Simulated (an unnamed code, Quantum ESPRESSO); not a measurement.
# Zn chain with a O atom on top of one atom: ballistic transmission, part 3 of 4

How well does the junction conduct in the ballistic limit? It is: Zn chain with a O atom on top of one atom.

Quantum ESPRESSO 7.5; plane-wave DFT, PBE, GBRV ultrasoft pseudopotentials; cross-check by the unnamed code with PAW datasets.

So far. Step 2 (Ground state): The run needed 21 iterations to bring the estimated error under 1e-07 Ry; the largest force on any atom, held or free, is 3.49 eV/Å. Step 3 (Transmission with pwcond.x): At no point does T exceed the number of channels.

## (4) Transmission with pwcond.x, with ewind = 2.0 and epsproj = 0.001

Level of this step: transmission by pwcond, lead and junction from one cell; plane-wave DFT, PBE, GBRV ultrasoft pseudopotentials (Quantum ESPRESSO).

How much does a setting matter? One run is repeated with a change.

Input file cond.w.in:

```
&inputcond
  outdir = './out'
  prefixt = 'scf'
  tran_file = 'cond.w.dat'
  bdl = 0.6933333333
  bds = 4.5066666667
  ikind = 1
  ewind = 2.0
  epsproj = 0.001
  nz1 = 7
  energy0 = 2.0
  denergy = -0.1
/
1
  0.00000000 0.00000000 1.00000000
41
```

On the command line:

```bash
> OMP_NUM_THREADS=1 mpirun -n 4 pwcond.x -in cond.w.in > cond.w.out
```

The log of the run:

```text
[banner, memory and clock lines left out]
Program PWCOND v.7.5 starts
[citation notice left out]

[...]
./out/scf.save/

[...]
negative rho (up, down):  6.903E-05 0.000E+00
     Reading collected, re-writing distributed wavefunctions

===== INPUT FILE containing all the regions =====

     GEOMETRY:

     lattice parameter (alat)  =      14.1729  a.u.
     the volume                =   12830.2710 (a.u.)^3
     the cross section         =     200.8724 (a.u.)^2
     l of the unit cell        =       4.5067 (alat)
     number of atoms/cell      =           14
     number of atomic types    =            2

     crystal axes: (cart. coord. in units of alat)
               a(1) = (  1.0000  0.0000  0.0000 )
               a(2) = (  0.0000  1.0000  0.0000 )
               a(3) = (  0.0000  0.0000  4.5067 )

   Cartesian axes

     site n.     atom                  positions (alat units)
          1        Zn     tau(  1)=(  0.5000  0.5000  4.5067  )
          2        Zn     tau(  2)=(  0.5000  0.5000  0.3467  )
          3        Zn     tau(  3)=(  0.5000  0.5000  0.6933  )
          4        Zn     tau(  4)=(  0.5000  0.5000  1.0400  )
          5        Zn     tau(  5)=(  0.5000  0.5000  1.3867  )
          6        Zn     tau(  6)=(  0.5000  0.5000  1.7333  )
          7        Zn     tau(  7)=(  0.5000  0.5000  2.0800  )
          8        O      tau(  8)=(  0.7199  0.5000  2.0800  )
          9        Zn     tau(  9)=(  0.5000  0.5000  2.4267  )
         10        Zn     tau( 10)=(  0.5000  0.5000  2.7733  )
         11        Zn     tau( 11)=(  0.5000  0.5000  3.1200  )
         12        Zn     tau( 12)=(  0.5000  0.5000  3.4667  )
         13        Zn     tau( 13)=(  0.5000  0.5000  3.8133  )
         14        Zn     tau( 14)=(  0.5000  0.5000  4.1600  )

     nr1s                      =           54
     nr2s                      =           54
     nr3s                      =          240
     nr1sx                     =           54
     nr2sx                     =           54
     nr3sx                     =          240
     nr1                       =           60
     nr2                       =           60
     nr3                       =          270
     nr1x                      =           60
     nr2x                      =           60
     nr3x                      =          270

 _______________________________
  Radii of nonlocal spheres:

     type       ibeta     ang. mom.          radius (alat units)
       Zn         1         0                    0.1284
       Zn         2         0                    0.1284
       Zn         3         1                    0.1284
       Zn         4         1                    0.1284
       Zn         5         2                    0.1284
       Zn         6         2                    0.1284
       O          1         0                    0.0884
       O          2         0                    0.0884
       O          3         1                    0.0884
       O          4         1                    0.0884
       O          5         2                    0.0884
----- General information -----

--- T calc. with identical leads (ikind=1) ---

     nrx                       =           54
     nry                       =           54
     nz1                       =            7

     energy0               =         2.0E+00
     denergy               =        -1.0E-01
     nenergy               =         41
     ecut2d                =         3.4E+01
     ewind                 =         2.0E+00
     epsproj               =         1.0E-03

     number of k_|| points=    1
                       cryst. coord.
        k(    1) = (   0.0000000   0.0000000), wk =   1.0000000
----- Information about left/right lead -----

     nocros                   =           18
     noins                    =           18
     norb                     =           54
     norbf                    =          229
     nrz                      =           37

      iorb      type   ibeta   ang. mom.   m       position (alat)
        1        1       1        0        1   taunew(   1)=(  0.5000  0.5000  0.0000)
        2        1       2        0        1   taunew(   2)=(  0.5000  0.5000  0.0000)
[...]
54        1       6        2        5   taunew(  54)=(  0.5000  0.5000  0.6933)
    k slab    z(k)  z(k+1)     crossing(iorb=1,norb)
    1   0.0000 0.0187 0.0187   111111111111111111000000000000000000000000000000000000
    2   0.0187 0.0375 0.0187   111111111111111111000000000000000000000000000000000000
[...]
37   0.6746 0.6933 0.0187   000000000000000000000000000000000000111111111111111111
----- Information about scattering region -----

     noins                    =          193
     norb                     =          229
     norbf                    =          229
     nrz                      =          203

      iorb      type   ibeta   ang. mom.   m       position (alat)
        1        1       1        0        1   taunew(   1)=(  0.5000  0.5000  0.0000)
        2        1       2        0        1   taunew(   2)=(  0.5000  0.5000  0.0000)
[...]
229        1       6        2        5   taunew( 229)=(  0.5000  0.5000  3.8133)
 ngper, shell number =          545          70
 ngper, n2d =          545          68
---  E-Ef =    2.0000000  k =    0.0000000   0.0000000
---  ie =          1  ik =          1
 Nchannels of the left tip =            4
 Right moving states:
   k1(2pi/a)   k2(2pi/a)   E-Ef (eV)
   0.1463323   0.0000054   2.0000000
   0.2295814   0.0000003   2.0000000
  -0.4352397   0.0000045   2.0000000
  -0.4358333   0.0000047   2.0000000
 Left moving states:
   k1(2pi/a)   k2(2pi/a)   E-Ef (eV)
  -0.1463323   0.0000054   2.0000000
  -0.2295814   0.0000003   2.0000000
   0.4352397   0.0000045   2.0000000
   0.4358333   0.0000047   2.0000000

 to transmit
 Band j to band i transmissions and reflections:
    j         i     |T_ij|^2    |R_ij|^2

    1 -->     1     0.73795     0.00431
    1 -->     2     0.00008     0.00010
    1 -->     3     0.13143     0.12611
    1 -->     4     0.00001     0.00001
   Total T_j, R_j =    0.86948  0.13052

    2 -->     1     0.00007     0.00010
    2 -->     2     0.00000     0.99971
    2 -->     3     0.00011     0.00002
    2 -->     4     0.00000     0.00000
   Total T_j, R_j =    0.00018  0.99982

    3 -->     1     0.13057     0.12609
    3 -->     2     0.00012     0.00002
    3 -->     3     0.00547     0.73752
    3 -->     4     0.00000     0.00021
   Total T_j, R_j =    0.13617  0.86383

    4 -->     1     0.00001     0.00001
    4 -->     2     0.00000     0.00000
    4 -->     3     0.00000     0.00021
    4 -->     4     0.05893     0.94084
   Total T_j, R_j =    0.05894  0.94106

E-Ef(ev), T(x2 spins) =    2.0000000   2.1295274
---  E-Ef =    1.9000000  k =    0.0000000   0.0000000
---  ie =          2  ik =          1
 Nchannels of the left tip =            4
 Right moving states:
   k1(2pi/a)   k2(2pi/a)   E-Ef (eV)
   0.1388136   0.0000054   1.9000000
   0.1852451   0.0000003   1.9000000
  -0.4507724   0.0000046   1.9000000
  -0.4513777   0.0000048   1.9000000
 Left moving states:
   k1(2pi/a)   k2(2pi/a)   E-Ef (eV)
  -0.1388136   0.0000054   1.9000000
  -0.1852451   0.0000003   1.9000000
   0.4507724   0.0000046   1.9000000
   0.4513777   0.0000048   1.9000000

 to transmit
 Band j to band i transmissions and reflections:
    j         i     |T_ij|^2    |R_ij|^2

    1 -->     1     0.74547     0.00590
    1 -->     2     0.00009     0.00006
    1 -->     3     0.12364     0.12483
    1 -->     4     0.00000     0.00000
   Total T_j, R_j =    0.86921  0.13079

    2 -->     1     0.00005     0.00006
    2 -->     2     0.00000     0.99983
    2 -->     3     0.00005     0.00001
    2 -->     4     0.00000     0.00000
   Total T_j, R_j =    0.00010  0.99990

    3 -->     1     0.12290     0.12481
    3 -->     2     0.00005     0.00001
    3 -->     3     0.00499     0.74715
    3 -->     4     0.00000     0.00009
   Total T_j, R_j =    0.12794  0.87206

    4 -->     1     0.00000     0.00000
    4 -->     2     0.00000     0.00000
    4 -->     3     0.00000     0.00009
    4 -->     4     0.04331     0.95659
   Total T_j, R_j =    0.04332  0.95668

E-Ef(ev), T(x2 spins) =    1.9000000   2.0811251
---  E-Ef =    1.8000000  k =    0.0000000   0.0000000
---  ie =          3  ik =          1
 Nchannels of the left tip =            4
 Right moving states:
   k1(2pi/a)   k2(2pi/a)   E-Ef (eV)
   0.1261466   0.0000004   1.8000000
   0.1312596   0.0000053   1.8000000
  -0.4666825   0.0000046   1.8000000
  -0.4673009   0.0000049   1.8000000
 Left moving states:
   k1(2pi/a)   k2(2pi/a)   E-Ef (eV)
  -0.1261460   0.0000004   1.8000000
  -0.1312602   0.0000053   1.8000000
   0.4666825   0.0000046   1.8000000
   0.4673009   0.0000049   1.8000000

 to transmit
 Band j to band i transmissions and reflections:
    j         i     |T_ij|^2    |R_ij|^2

    1 -->     1     0.00001     0.99333
    1 -->     2     0.00215     0.00367
    1 -->     3     0.00051     0.00033
    1 -->     4     0.00000     0.00000
   Total T_j, R_j =    0.00267  0.99733

    2 -->     1     0.00175     0.00356
    2 -->     2     0.74882     0.00807
    2 -->     3     0.11470     0.12310
    2 -->     4     0.00000     0.00000
   Total T_j, R_j =    0.86527  0.13473

    3 -->     1     0.00035     0.00035
    3 -->     2     0.11477     0.12307
    3 -->     3     0.00453     0.75689
    3 -->     4     0.00000     0.00004
   Total T_j, R_j =    0.11965  0.88035

    4 -->     1     0.00000     0.00000
    4 -->     2     0.00000     0.00000
    4 -->     3     0.00000     0.00004
    4 -->     4     0.03099     0.96897
   Total T_j, R_j =    0.03099  0.96901

E-Ef(ev), T(x2 spins) =    1.8000000   2.0371569
[... further energies and points left out ...]
---  E-Ef =   -1.8000000  k =    0.0000000   0.0000000
---  ie =         39  ik =          1
 Nchannels of the left tip =            1
 Right moving states:
   k1(2pi/a)   k2(2pi/a)   E-Ef (eV)
  -0.1755559   0.0000056  -1.8000000
 Left moving states:
   k1(2pi/a)   k2(2pi/a)   E-Ef (eV)
   0.1755559   0.0000056  -1.8000000

 to transmit
 Band j to band i transmissions and reflections:
    j         i     |T_ij|^2    |R_ij|^2

    1 -->     1     0.90683     0.09317
   Total T_j, R_j =    0.90683  0.09317

E-Ef(ev), T(x2 spins) =   -1.8000000   1.8136530
---  E-Ef =   -1.9000000  k =    0.0000000   0.0000000
---  ie =         40  ik =          1
 Nchannels of the left tip =            1
 Right moving states:
   k1(2pi/a)   k2(2pi/a)   E-Ef (eV)
  -0.1859883   0.0000056  -1.9000000
 Left moving states:
   k1(2pi/a)   k2(2pi/a)   E-Ef (eV)
   0.1859883   0.0000056  -1.9000000

 to transmit
 Band j to band i transmissions and reflections:
    j         i     |T_ij|^2    |R_ij|^2

    1 -->     1     0.93264     0.06736
   Total T_j, R_j =    0.93264  0.06736

E-Ef(ev), T(x2 spins) =   -1.9000000   1.8652777
---  E-Ef =   -2.0000000  k =    0.0000000   0.0000000
---  ie =         41  ik =          1
 Nchannels of the left tip =            1
 Right moving states:
   k1(2pi/a)   k2(2pi/a)   E-Ef (eV)
  -0.1965600   0.0000056  -2.0000000
 Left moving states:
   k1(2pi/a)   k2(2pi/a)   E-Ef (eV)
   0.1965600   0.0000056  -2.0000000

 to transmit
 Band j to band i transmissions and reflections:
    j         i     |T_ij|^2    |R_ij|^2

    1 -->     1     0.95137     0.04863
   Total T_j, R_j =    0.95137  0.04863

E-Ef(ev), T(x2 spins) =   -2.0000000   1.9027430
   T_tot     2.00000      0.21295E+01
   T_tot     1.90000      0.20811E+01
   T_tot     1.80000      0.20372E+01
   T_tot     1.70000      0.19960E+01
   T_tot     1.60000      0.13470E+01
   T_tot     1.50000      0.19164E+01
   T_tot     1.40000      0.18730E+01
   T_tot     1.30000      0.18244E+01
   T_tot     1.20000      0.17678E+01
   T_tot     1.10000      0.17002E+01
   T_tot     1.00000      0.16176E+01
   T_tot     0.90000      0.15152E+01
   T_tot     0.80000      0.13862E+01
   T_tot     0.70000      0.12204E+01
   T_tot     0.60000      0.99982E+00
   T_tot     0.50000      0.68168E+00
   T_tot     0.40000      0.11885E+00
   T_tot     0.30000      0.16900E-02
   T_tot     0.20000      0.27671E-02
   T_tot     0.10000      0.45863E-04
   T_tot    -0.00000      0.00000E+00
   T_tot    -0.10000      0.00000E+00
   T_tot    -0.20000      0.27907E+00
   T_tot    -0.30000      0.35049E+00
   T_tot    -0.40000      0.33705E+00
   T_tot    -0.50000      0.32628E+00
   T_tot    -0.60000      0.33531E+00
   T_tot    -0.70000      0.37069E+00
   T_tot    -0.80000      0.43720E+00
   T_tot    -0.90000      0.53852E+00
   T_tot    -1.00000      0.67510E+00
   T_tot    -1.10000      0.84145E+00
   T_tot    -1.20000      0.10254E+01
   T_tot    -1.30000      0.12109E+01
   T_tot    -1.40000      0.13826E+01
   T_tot    -1.50000      0.15304E+01
   T_tot    -1.60000      0.16504E+01
   T_tot    -1.70000      0.17435E+01
   T_tot    -1.80000      0.18137E+01
   T_tot    -1.90000      0.18653E+01
   T_tot    -2.00000      0.19027E+01

[...]
```

The changed values were drawn from a wide range, not chosen for quality; the comparison shows what they did here together.

Beside the run it was changed from:

```tsv
quantity	this run	unchanged run	difference
transmission at the Fermi level, one spin	0	0	0
lead channels at the Fermi level, one spin	0	0	0
```

Over all energies T moves by up to 0.31, at 1.6 eV, where the two runs count unlike lead channels.

[end of part 3 of 4]

[Logs are printed without paths, hosts, clocks, repeated set-up lines and the standing remarks that a program may print on its own settings, such as how far it seeks lower states.]

[Hosts, paths, dates, database ids (printed as entryN), source tags and the programs' standing remarks are cut or masked in the printed files.]

[Maps of the electrostatic potential energy from the unnamed code leave out the sawtooth potential of an applied field or a dipole correction, so their vacuum need not be flat; planar profiles and work functions include it.]
